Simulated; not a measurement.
# Simulated STM of Pt(111)-(2x2)-Tl surface alloy, part 3 of 3

Aim: Tersoff-Hamann images and vacuum spectra of Pt(111)-(2x2)-Tl surface alloy.

Plane-wave DFT, PBE, built-in PAW (the session's first sound run).

So far, work function, upper face (eV): step 2 (relaxing the slab) 4.57; step 3 (band densities for the images) 4.56.

### 4. Another functional: hamiltonian.xc = "rpbe"

This step: plane-wave DFT, RPBE, built-in PAW; Tersoff-Hamann images, but for the change named below.

The geometry is kept and the functional is RPBE; other changes against the main runs: but for the change named below files.

input.yaml

```yaml
crystal:
  lattice:
    - [5.5437171645, 0.0, 0.0]
    - [2.7718585823, 4.8009998959, 0.0]
    - [0.0, 0.0, 24.2336391657]
  atoms:
    - { symbol: Pt, position: [0.0, 0.0, 0.3507521071] }
    - { symbol: Pt, position: [0.0, 0.5, 0.3507521071] }
    - { symbol: Pt, position: [0.5, 0.0, 0.3507521071] }
    - { symbol: Pt, position: [0.5, 0.5, 0.3507521071] }
    - { symbol: Pt, position: [0.1666666667, 0.1666666667, 0.4441434892] }
    - { symbol: Pt, position: [0.1666666667, 0.6666666667, 0.4441434892] }
    - { symbol: Pt, position: [0.6666666667, 0.1666666667, 0.4441434892] }
    - { symbol: Pt, position: [0.6666666667, 0.6666666667, 0.4441434892] }
    - { symbol: Pt, position: [0.3351479517, 0.3351479517, 0.5402977845] }
    - { symbol: Pt, position: [0.3351479517, 0.8297040966, 0.5402977845] }
    - { symbol: Pt, position: [0.8297040966, 0.3351479517, 0.5402977845] }
    - { symbol: Pt, position: [0.8333333333, 0.8333333333, 0.5392559854] }
    - { symbol: Pt, position: [-0.0005146792, -0.0005146792, 0.6333756527] }
    - { symbol: Pt, position: [-0.0005146792, 0.5010293584, 0.6333756527] }
    - { symbol: Pt, position: [0.5010293584, -0.0005146792, 0.6333756527] }
    - { symbol: Tl, position: [0.5, 0.5, 0.6724387433] }
kpoints:
  mp_grid: { grid: [12, 12, 1] }
hamiltonian:
  xc: rpbe
scf:
  occupations: { method: fermi_dirac, width: 0.05 }
  convergence: { dr2_threshold: 1.0e-09 }
  n_extra_bands: 31
efield:
  axis: 3
  dipole_correction: true
  ramp_position: 0.97
  ramp_width: 0.06
output:
  band_densities: [{ e_range: [-0.4, 0] }, { e_range: [0, 0.4] }]
  write_potential: true
  write_density: true
  volumetric_format: npy
```

Command:

```console
$ dft run input.yaml --threads 4 --pin off --max-ram 12288MiB --backend cpu --events-out ev --progress --plain --runs-dir out
```

Numbers of over 12 decimals in the logs are rounded to 6 here.

Log:

```text
[...]
Crystal: 16 atoms, lattice volume = 644.988 Å³
Basis set: ecut = 420 eV, 12645 PW (Γ)
Bands: 173, of which v1, the nominal top of the filled ones, is band 142 counted from 1 (141 counted from 0)
Symmetry: 6 space group operations
[...]
k-points: 19 of 144 (time reversal used)
[...]
SCF iter   1: F=—  HF=-199508.010886 eV  |F-HF|=—  |Δ(HF+E_count)|=         —  Δρ=8.39e-3  dr2=4.79e0  ethr=1.77e-3  p=0.105 e·Å  D=2.94e-2 V/Å  ΔV_dip=-0.71 eV  dr2_dipole=1.72e0  V_vac-E_F(+/−)=4.45/5.17 eV  ⟨swp⟩=7.9  Hψ=13477  notcnv=0  defer=289
[...]
SCF iter  14: F=-199507.955276 eV  HF=-199507.955276 eV  |F-HF|=6.98e-10  |Δ(HF+E_count)|=  4.37e-10  Δρ=1.63e-7  dr2=5.24e-10  ethr=1.00e-12  p=0.164 e·Å  D=4.61e-2 V/Å  ΔV_dip=-1.12 eV  dr2_dipole=1.18e-10  V_vac-E_F(+/−)=4.40/5.52 eV  ⟨swp⟩=15.3  Hψ=13283  notcnv=0
SCF 1 converged in 14 iterations: F = -199507.955276 eV  dr2 = 5.24e-10
[...]
SCF converged after 14 iterations
Free energy (F): -199507.955276 eV
[...]
Internal energy: -199507.738969 eV  (E = F + TS)
E sigma→0 (E₀):  -199507.847123 eV
Entropy (-TS):   -0.216307 eV (-13.519 meV/atom)
Fermi energy:    5.593844 eV
Dipole field:    D = 0.046155 V/Å  (p = 0.164515 e·Å, saw-weighted, corrected)
Work function:   Φ+ = 4.4017 eV   Φ− = 5.5202 eV
[...]
--- Band table (eV; the first three rows and the last of 19) ---
  k-point 0: bands = [... 138 lower, 5.9325, 5.9325, 5.9350, 6.1881, 6.1881, 6.1881, 6.3510, 6.3982, ... 27 higher]
  k-point 1: bands = [... 138 lower, 5.8259, 5.8773, 5.9676, 6.0281, 6.0629, 6.1102, 6.1811, 6.2152, ... 27 higher]
  k-point 2: bands = [... 138 lower, 5.5611, 5.5706, 5.7196, 5.7966, 5.8357, 5.9029, 5.9998, 6.1979, ... 27 higher]
  k-point 18: bands = [... 138 lower, 5.1560, 5.1841, 5.1954, 5.2455, 5.2756, 5.3400, 5.4073, 5.4156, ... 27 higher]
--- Band densities, each state counted as filled ---
  window                                       electrons  max residual (eV)  cut levels
  e_range: [-0.4, 0]                           11.361111             3.3e-6           0
  e_range: [0, 0.4]                             8.125000             2.7e-5           0
```

Run time: 91 s. Hardware: 4 threads of Arm Neoverse V2, shared host; peak memory 3.6 GiB; 6 min of CPU time.

This step gave:

```yaml
energy_at_zero_smearing: -199507.8471 eV
work_function_upper_face: 4.402 eV
work_function_lower_face: 5.520 eV
dipole_along_the_normal: 0.1645 e·Å
decay_constant_at_minus_0p4_v: 1.183 Å⁻¹
decay_constant_at_plus_0p4_v: 1.158 Å⁻¹
step_between_the_vacuum_levels: -1.118 eV
```

Tip height over the top atom over a1 and a2. Constant current at the density 1.151e-05 e/Å^3, sample bias -0.4 V.

Ten even steps from '0' (3.25 Å) to '9' (3.77 Å):
```
22222222222222111122
22333333333222111112
23344444444332111111
23345556555433211111
23455667766554321111
23456778887765432111
23456788888876543222
23356788999887653322
22345788999988754322
22345678999998765432
22234568899998865432
21223457889998875432
11112346788888876432
11011234567888765432
10000123456777765432
10000012345566655432
11000011234455554432
21000001223334443332
21110011122233333322
22211111222222222222
```
Columns: a1 from 0 to 0.95; rows upwards: a2 from 0 to 0.95.

Tip height over the top atom over a1 and a2. Constant current at the density 1.716e-05 e/Å^3, sample bias +0.4 V.

Values in Å, 12 rows by 16 columns, each cell a mean:
```
3.20 3.24 3.28 3.32 3.34 3.34 3.32 3.29 3.24 3.20 3.16 3.13 3.11 3.11 3.13 3.15
3.21 3.29 3.37 3.44 3.49 3.51 3.50 3.46 3.39 3.31 3.23 3.15 3.09 3.07 3.09 3.13
3.21 3.32 3.44 3.54 3.62 3.66 3.66 3.64 3.58 3.49 3.38 3.27 3.16 3.10 3.09 3.12
3.21 3.33 3.46 3.59 3.70 3.76 3.79 3.80 3.75 3.68 3.59 3.46 3.31 3.20 3.14 3.14
3.21 3.30 3.44 3.58 3.71 3.80 3.85 3.87 3.85 3.81 3.73 3.62 3.46 3.33 3.22 3.17
3.20 3.26 3.38 3.52 3.67 3.78 3.85 3.89 3.90 3.88 3.82 3.73 3.59 3.45 3.31 3.22
3.19 3.20 3.28 3.40 3.56 3.69 3.78 3.85 3.89 3.88 3.85 3.78 3.67 3.54 3.40 3.27
3.19 3.16 3.19 3.27 3.42 3.55 3.66 3.75 3.81 3.83 3.82 3.77 3.68 3.57 3.44 3.31
3.19 3.13 3.12 3.16 3.26 3.38 3.50 3.60 3.68 3.72 3.73 3.71 3.64 3.55 3.44 3.32
3.19 3.12 3.09 3.09 3.14 3.21 3.30 3.39 3.48 3.54 3.56 3.57 3.53 3.47 3.39 3.30
3.19 3.15 3.11 3.10 3.11 3.15 3.19 3.24 3.31 3.35 3.38 3.40 3.39 3.35 3.31 3.25
3.19 3.18 3.18 3.18 3.18 3.18 3.19 3.19 3.20 3.22 3.23 3.23 3.23 3.23 3.22 3.20
```
Columns: a1 from 0 to 0.95; rows upwards: a2 from 0 to 0.95.

The work function comes to 4.40 eV, -0.16 eV from the first level.

### 5. Another functional: hamiltonian.xc = "r2scan"

This step: plane-wave DFT, r2SCAN, built-in PAW; Tersoff-Hamann images, but for the change named below.

The geometry is kept and the functional is r2SCAN; other changes against the main runs: but for the change named below files and cutoff 420 → 500.

Edit input.yaml of step 4 so:

```diff
@@ -25,3 +25,3 @@
 hamiltonian:
-  xc: rpbe
+  xc: r2scan
 scf:
```

Log:

```text
[...]
Crystal: 16 atoms, lattice volume = 644.988 Å³
Basis set: ecut = 500 eV, 16379 PW (Γ), exchange–correlation on 180×180×720 points (64 copies of the dense FFT grid, shifted against one another)
Bands: 173, of which v1, the nominal top of the filled ones, is band 142 counted from 1 (141 counted from 0)
Symmetry: 6 space group operations
[...]
k-points: 19 of 144 (time reversal used)
[...]
SCF iter   1: F=—  HF=-199506.414593 eV  |F-HF|=—  |Δ(HF+E_count)|=         —  Δρ=1.20e-2  dr2=4.97e0  dr2_τ=2.27e-1  ethr=1.77e-3  p=0.105 e·Å  D=2.94e-2 V/Å  ΔV_dip=-0.71 eV  dr2_dipole=1.82e0  V_vac-E_F(+/−)=4.93/5.64 eV  ⟨swp⟩=7.8  Hψ=13684  notcnv=0  defer=278
[...]
SCF iter  19: F=-199506.415292 eV  HF=-199506.415292 eV  |F-HF|=1.75e-10  |Δ(HF+E_count)|=  1.46e-10  Δρ=7.45e-8  dr2=1.64e-10  dr2_τ=4.57e-12  ethr=1.00e-12  p=0.166 e·Å  D=4.65e-2 V/Å  ΔV_dip=-1.13 eV  dr2_dipole=9.90e-12  V_vac-E_F(+/−)=4.62/5.75 eV  ⟨swp⟩=5.3  Hψ=5255  notcnv=0
SCF 1 converged in 19 iterations: F = -199506.415292 eV  dr2 = 1.64e-10
[...]
SCF converged after 19 iterations
an eigenvalue changed by more than its tolerance at an iteration that met the thresholds in force, so the SCF went on 2 times, its first undamped step at iteration 15: the last check found none over its tolerance
Free energy (F): -199506.415292 eV
[...]
Internal energy: -199506.215291 eV  (E = F + TS)
E sigma→0 (E₀):  -199506.315292 eV
Entropy (-TS):   -0.200001 eV (-12.500 meV/atom)
Fermi energy:    5.317005 eV
Dipole field:    D = 0.046457 V/Å  (p = 0.165592 e·Å, saw-weighted, corrected)
Work function:   Φ+ = 4.6236 eV   Φ− = 5.7494 eV
[...]
--- Band table (eV; the first three rows and the last of 19) ---
  k-point 0: bands = [... 138 lower, 5.6678, 5.6704, 5.6704, 5.9411, 5.9424, 5.9424, 6.1231, 6.2533, ... 27 higher]
  k-point 1: bands = [... 138 lower, 5.5591, 5.6119, 5.7296, 5.7785, 5.8611, 5.8638, 5.9495, 6.0370, ... 27 higher]
  k-point 2: bands = [... 138 lower, 5.2879, 5.3033, 5.4454, 5.5348, 5.5811, 5.6459, 5.7585, 5.9897, ... 27 higher]
  k-point 18: bands = [... 138 lower, 4.8559, 4.8876, 4.8976, 4.9606, 4.9773, 5.0734, 5.1327, 5.1437, ... 27 higher]
--- Band densities, each state counted as filled ---
  window                                       electrons  max residual (eV)  cut levels
  e_range: [-0.4, 0]                           10.458333             2.8e-6           0
  e_range: [0, 0.4]                             7.875000             8.7e-6           0
```

Wall time 3.6 min (4 threads); peak memory 5.5 GiB.

This step gave:

* energy at zero smearing: -199506.3153 eV
* work function, upper face: 4.624 eV
* work function, lower face: 5.749 eV
* dipole along the normal: 0.1656 e·Å
* decay constant at -0.4 V: 1.236 Å⁻¹
* decay constant at +0.4 V: 1.219 Å⁻¹
* step between the vacuum levels: -1.126 eV

Tip height over the top atom over a1 and a2. Constant current at the density 7.961e-06 e/Å^3, sample bias -0.4 V.

Values in Å, 12 rows by 16 columns, each cell a mean:
```
3.39 3.39 3.39 3.38 3.37 3.38 3.39 3.39 3.40 3.39 3.38 3.37 3.37 3.37 3.38 3.39
3.40 3.42 3.45 3.46 3.47 3.47 3.47 3.46 3.44 3.42 3.39 3.36 3.35 3.35 3.36 3.38
3.40 3.44 3.49 3.53 3.55 3.57 3.57 3.55 3.53 3.48 3.44 3.40 3.36 3.35 3.35 3.37
3.40 3.45 3.51 3.56 3.61 3.65 3.66 3.65 3.62 3.58 3.52 3.46 3.41 3.38 3.37 3.38
3.40 3.44 3.50 3.57 3.63 3.69 3.71 3.72 3.71 3.66 3.61 3.54 3.47 3.42 3.39 3.39
3.40 3.42 3.47 3.54 3.61 3.68 3.72 3.75 3.75 3.72 3.67 3.60 3.53 3.46 3.41 3.39
3.38 3.38 3.42 3.48 3.55 3.63 3.69 3.73 3.75 3.74 3.70 3.64 3.57 3.49 3.43 3.39
3.35 3.34 3.35 3.40 3.46 3.54 3.61 3.67 3.70 3.71 3.69 3.64 3.58 3.51 3.43 3.37
3.32 3.29 3.29 3.32 3.37 3.44 3.51 3.58 3.62 3.64 3.64 3.61 3.57 3.50 3.43 3.37
3.33 3.29 3.26 3.27 3.30 3.36 3.42 3.48 3.52 3.55 3.56 3.55 3.53 3.48 3.43 3.37
3.35 3.31 3.28 3.27 3.28 3.32 3.36 3.41 3.44 3.46 3.48 3.48 3.47 3.45 3.42 3.38
3.38 3.36 3.33 3.32 3.32 3.33 3.35 3.38 3.40 3.41 3.41 3.41 3.41 3.41 3.40 3.39
```
Columns: a1 from 0 to 0.978; rows upwards: a2 from 0 to 0.978.

Tip height over the top atom over a1 and a2. Constant current at the density 1.081e-05 e/Å^3, sample bias +0.4 V.

Values in Å, 12 rows by 16 columns, each cell a mean:
```
3.28 3.30 3.32 3.33 3.33 3.33 3.32 3.30 3.28 3.26 3.25 3.23 3.23 3.23 3.25 3.26
3.28 3.33 3.39 3.43 3.46 3.47 3.45 3.42 3.37 3.31 3.26 3.22 3.19 3.19 3.21 3.24
3.28 3.36 3.45 3.52 3.58 3.61 3.61 3.57 3.52 3.44 3.36 3.27 3.22 3.19 3.20 3.24
3.29 3.37 3.48 3.58 3.66 3.71 3.73 3.72 3.68 3.59 3.50 3.39 3.30 3.24 3.22 3.24
3.28 3.35 3.47 3.58 3.69 3.76 3.80 3.81 3.79 3.73 3.64 3.53 3.41 3.32 3.26 3.26
3.28 3.32 3.43 3.54 3.66 3.75 3.82 3.85 3.85 3.81 3.74 3.64 3.52 3.41 3.32 3.28
3.28 3.29 3.36 3.46 3.58 3.69 3.77 3.83 3.85 3.83 3.79 3.71 3.60 3.48 3.37 3.30
3.27 3.25 3.28 3.35 3.46 3.58 3.67 3.75 3.79 3.79 3.77 3.71 3.63 3.52 3.40 3.32
3.27 3.23 3.23 3.26 3.33 3.43 3.52 3.62 3.67 3.70 3.70 3.66 3.60 3.51 3.41 3.32
3.27 3.22 3.20 3.21 3.24 3.31 3.38 3.46 3.51 3.56 3.57 3.56 3.52 3.46 3.39 3.32
3.27 3.24 3.21 3.21 3.22 3.25 3.28 3.33 3.36 3.40 3.42 3.42 3.41 3.38 3.34 3.30
3.27 3.27 3.26 3.26 3.26 3.26 3.27 3.28 3.28 3.29 3.29 3.30 3.29 3.29 3.29 3.28
```
Columns: a1 from 0 to 0.978; rows upwards: a2 from 0 to 0.978.

The work function comes to 4.62 eV, +0.06 eV from the first level.

### 6. Varying the input

This step: plane-wave DFT, PBE, built-in PAW; Tersoff-Hamann images.

A run with a changed input: it repeats the earlier run that gave the images with kpoints.mp_grid.grid from [12, 12, 1] to [3, 3, 1]; its output block differs too.

Edit input.yaml of step 5 so:

```diff
@@ -23,5 +23,5 @@
 kpoints:
-  mp_grid: { grid: [12, 12, 1] }
+  mp_grid: { grid: [3, 3, 1] }
 hamiltonian:
-  xc: r2scan
+  xc: pbe
 scf:
```

Log:

```text
[...]
Crystal: 16 atoms, lattice volume = 644.988 Å³
Basis set: ecut = 420 eV, 12645 PW (Γ)
Bands: 173, of which v1, the nominal top of the filled ones, is band 142 counted from 1 (141 counted from 0)
Symmetry: 6 space group operations
[...]
k-points: 3 of 9 (time reversal used)
[...]
SCF iter   1: F=—  HF=-199286.673605 eV  |F-HF|=—  |Δ(HF+E_count)|=         —  Δρ=9.02e-3  dr2=5.34e0  ethr=1.77e-3  p=0.105 e·Å  D=2.94e-2 V/Å  ΔV_dip=-0.71 eV  dr2_dipole=2.03e0  V_vac-E_F(+/−)=4.51/5.23 eV  ⟨swp⟩=7.3  Hψ=2077  notcnv=0  defer=47
[...]
SCF iter  15: F=-199286.564594 eV  HF=-199286.564594 eV  |F-HF|=7.57e-10  |Δ(HF+E_count)|=   2.12e-9  Δρ=1.49e-7  dr2=3.11e-10  ethr=1.00e-12  p=0.164 e·Å  D=4.60e-2 V/Å  ΔV_dip=-1.11 eV  dr2_dipole=2.59e-12  V_vac-E_F(+/−)=4.42/5.54 eV  ⟨swp⟩=13.7  Hψ=1854  notcnv=0
SCF 1 converged in 15 iterations: F = -199286.564594 eV  dr2 = 3.11e-10
[...]
SCF converged after 15 iterations
Free energy (F): -199286.564594 eV
[...]
Internal energy: -199286.403510 eV  (E = F + TS)
E sigma→0 (E₀):  -199286.484052 eV
Entropy (-TS):   -0.161084 eV (-10.068 meV/atom)
Fermi energy:    5.549955 eV
Dipole field:    D = 0.046000 V/Å  (p = 0.163962 e·Å, saw-weighted, corrected)
Work function:   Φ+ = 4.4203 eV   Φ− = 5.5350 eV
[...]
--- Band table (eV) ---
  k-point 0: bands = [... 138 lower, 5.8686, 5.8686, 5.8773, 6.2951, 6.2951, 6.3015, 6.3302, 6.3358, ... 27 higher]
  k-point 1: bands = [... 138 lower, 5.2198, 5.2347, 5.4787, 5.5877, 5.6254, 5.7155, 5.8653, 5.8732, ... 27 higher]
  k-point 2: bands = [... 138 lower, 5.1443, 5.1789, 5.2061, 5.2424, 5.2481, 5.2761, 5.3521, 5.3864, ... 27 higher]
--- Band densities, each state counted as filled ---
  window                                       electrons  max residual (eV)  cut levels
  e_range: [-0.4, 0]                           10.222222             1.9e-6           0
  e_range: [0, 0.4]                             8.666667             1.8e-5           0
```

Wall time 14 s (4 threads); peak memory 1.6 GiB.

| quantity | this run | earlier run | difference |
| --- | --- | --- | --- |
| work function, upper face (eV) | 4.420 | 4.562 | -0.14 |
| work function, lower face (eV) | 5.535 | 5.685 | -0.15 |
| dipole along the normal (e·Å) | 0.1640 | 0.1651 | -0.0011 |
| decay constant at -0.4 V (Å⁻¹) | 1.387 | 1.209 | 0.18 |
| corrugation at -0.4 V, setpoint from 3.5 Å (Å) | 0.2854 | 0.5165 | -0.23 |
| decay constant at +0.4 V (Å⁻¹) | 1.231 | 1.185 | 0.046 |
| corrugation at +0.4 V, setpoint from 3.5 Å (Å) | 1.441 | 0.8329 | 0.61 |

What moves beyond 0.01 in its unit (for the dipole 0.5 % and 5e-5 e·Å, for corrugations under 0.1 Å a tenth of their size): corrugation at +0.4 V, setpoint from 3.5 Å (+0.608 Å), corrugation at -0.4 V, setpoint from 3.5 Å (-0.231 Å), decay constant at -0.4 V (+0.179 Å⁻¹), work function, lower face (-0.15 eV) and work function, upper face (-0.142 eV), among others.

The change shows in the results, which are not taken further.

### 7. The same run with other settings

Another changed input: it repeats the earlier run that gave the images with accuracy to medium and crystal.symmetry to detect: false; its output block differs too.

Edit input.yaml of step 6 so:

```diff
@@ -22,4 +22,5 @@
     - { symbol: Tl, position: [0.5, 0.5, 0.6724387433] }
+  symmetry: { detect: false }
 kpoints:
-  mp_grid: { grid: [3, 3, 1] }
+  mp_grid: { grid: [12, 12, 1] }
 hamiltonian:
@@ -40 +41,2 @@
   volumetric_format: npy
+accuracy: medium
```

Log:

```text
[...]
Crystal: 16 atoms, lattice volume = 644.988 Å³
Basis set: ecut = 420 eV, 12645 PW (Γ)
Bands: 173, of which v1, the nominal top of the filled ones, is band 142 counted from 1 (141 counted from 0)
Symmetry: 1 space group operations
k-points: 74 of 144 (time reversal used)
[...]
SCF iter   1: F=—  HF=-199285.923077 eV  |F-HF|=—  |Δ(HF+E_count)|=         —  Δρ=8.17e-3  dr2=4.81e0  ethr=1.77e-3  p=0.105 e·Å  D=2.94e-2 V/Å  ΔV_dip=-0.71 eV  dr2_dipole=1.63e0  V_vac-E_F(+/−)=4.51/5.22 eV  ⟨swp⟩=8.0  Hψ=53653  notcnv=0  defer=1152
[...]
SCF iter  14: F=-199285.866066 eV  HF=-199285.866066 eV  |F-HF|=9.90e-10  |Δ(HF+E_count)|=  8.73e-11  Δρ=1.55e-7  dr2=7.91e-10  ethr=1.00e-12  p=0.165 e·Å  D=4.63e-2 V/Å  ΔV_dip=-1.12 eV  dr2_dipole=2.12e-10  V_vac-E_F(+/−)=4.56/5.68 eV  ⟨swp⟩=15.5  Hψ=50667  notcnv=0
SCF 1 converged in 14 iterations: F = -199285.866066 eV  dr2 = 7.91e-10
[...]
SCF converged after 14 iterations
Free energy (F): -199285.866066 eV
[...]
Internal energy: -199285.648564 eV  (E = F + TS)
E sigma→0 (E₀):  -199285.757315 eV
Entropy (-TS):   -0.217502 eV (-13.594 meV/atom)
Fermi energy:    5.460220 eV
Dipole field:    D = 0.046317 V/Å  (p = 0.165095 e·Å, saw-weighted, corrected)
Work function:   Φ+ = 4.5622 eV   Φ− = 5.6847 eV
[...]
--- Band table (eV; the first three rows and the last of 74) ---
  k-point 0: bands = [... 138 lower, 5.7994, 5.7994, 5.8025, 6.0545, 6.0545, 6.0545, 6.2184, 6.2488, ... 27 higher]
  k-point 1: bands = [... 138 lower, 5.6926, 5.7442, 5.8294, 5.8938, 5.9225, 5.9764, 6.0471, 6.0683, ... 27 higher]
  k-point 2: bands = [... 138 lower, 5.4240, 5.4383, 5.5868, 5.6627, 5.7009, 5.7688, 5.8659, 6.0537, ... 27 higher]
  k-point 73: bands = [... 138 lower, 5.0883, 5.2204, 5.3672, 5.4042, 5.5153, 5.5384, 5.7346, 5.8025, ... 27 higher]
--- Band densities, each state counted as filled ---
  window                                       electrons  max residual (eV)  cut levels
  e_range: [-0.4, 0]                           11.416667             4.0e-6           0
  e_range: [0, 0.4]                             8.041667             4.0e-5           0
```

It took 6 min on 4 threads; peak memory 8 GiB.

| quantity | this run | earlier run | difference |
| --- | --- | --- | --- |
| work function, upper face (eV) | 4.562 | 4.562 | 1.4e-5 |
| work function, lower face (eV) | 5.685 | 5.685 | -1.9e-5 |
| dipole along the normal (e·Å) | 0.1651 | 0.1651 | -4.8e-6 |
| decay constant at -0.4 V (Å⁻¹) | 1.209 | 1.209 | 3.8e-7 |
| corrugation at -0.4 V, setpoint from 3.5 Å (Å) | 0.5165 | 0.5165 | 9.9e-6 |
| decay constant at +0.4 V (Å⁻¹) | 1.185 | 1.185 | -3.1e-6 |
| corrugation at +0.4 V, setpoint from 3.5 Å (Å) | 0.8329 | 0.8329 | 1.2e-5 |

Nothing in the table moves by 0.01 in its unit (for the dipole 0.5 % and 5e-5 e·Å).

The change did no harm here.

### 8. Outcome

```
work function                                                          : 4.56 eV
filled states, sample bias -0.05 V, setpoint the mean density at 3.5 Å : corrugation 0.32 Å, highest over Tl
filled states, sample bias -0.4 V, setpoint the mean density at 3.5 Å  : corrugation 0.52 Å, highest over Tl
filled states, sample bias -1.2 V, setpoint the mean density at 3.5 Å  : corrugation 0.51 Å, highest over Tl
empty states, sample bias +0.05 V, setpoint the mean density at 3.5 Å  : corrugation 1.4 Å, highest over Tl
empty states, sample bias +0.4 V, setpoint the mean density at 3.5 Å   : corrugation 0.83 Å, highest over Tl
empty states, sample bias +1.2 V, setpoint the mean density at 3.5 Å   : corrugation 0.56 Å, highest over Tl
```

The bright spots lie over Tl in the filled states and over Tl in the empty states, with corrugations from 0.32 to 1.4 Å. Between 3 and 5 Å the density falls as exp(−2κz) with κ from 1.11 to 1.25 Å⁻¹, so the current drops by a factor of 9.1 to 12 per ångström. Windows of 0.1 eV or less hold few states of the mesh, so their images are sensitive to sampling. The Tersoff-Hamann model takes an s-wave tip and leaves out forces between tip and sample. The in-plane cell was held at the value typed in, not relaxed. Spin-orbit coupling is left out, which matters for the bands of elements this heavy.

[Logs are printed without paths, hosts, clocks, repeated set-up lines and the standing remarks that a program may print on its own settings, such as how far it seeks lower states.]

[Hosts, paths, dates, database ids (printed as entryN), source tags and the programs' standing remarks are cut or masked in the printed files.]
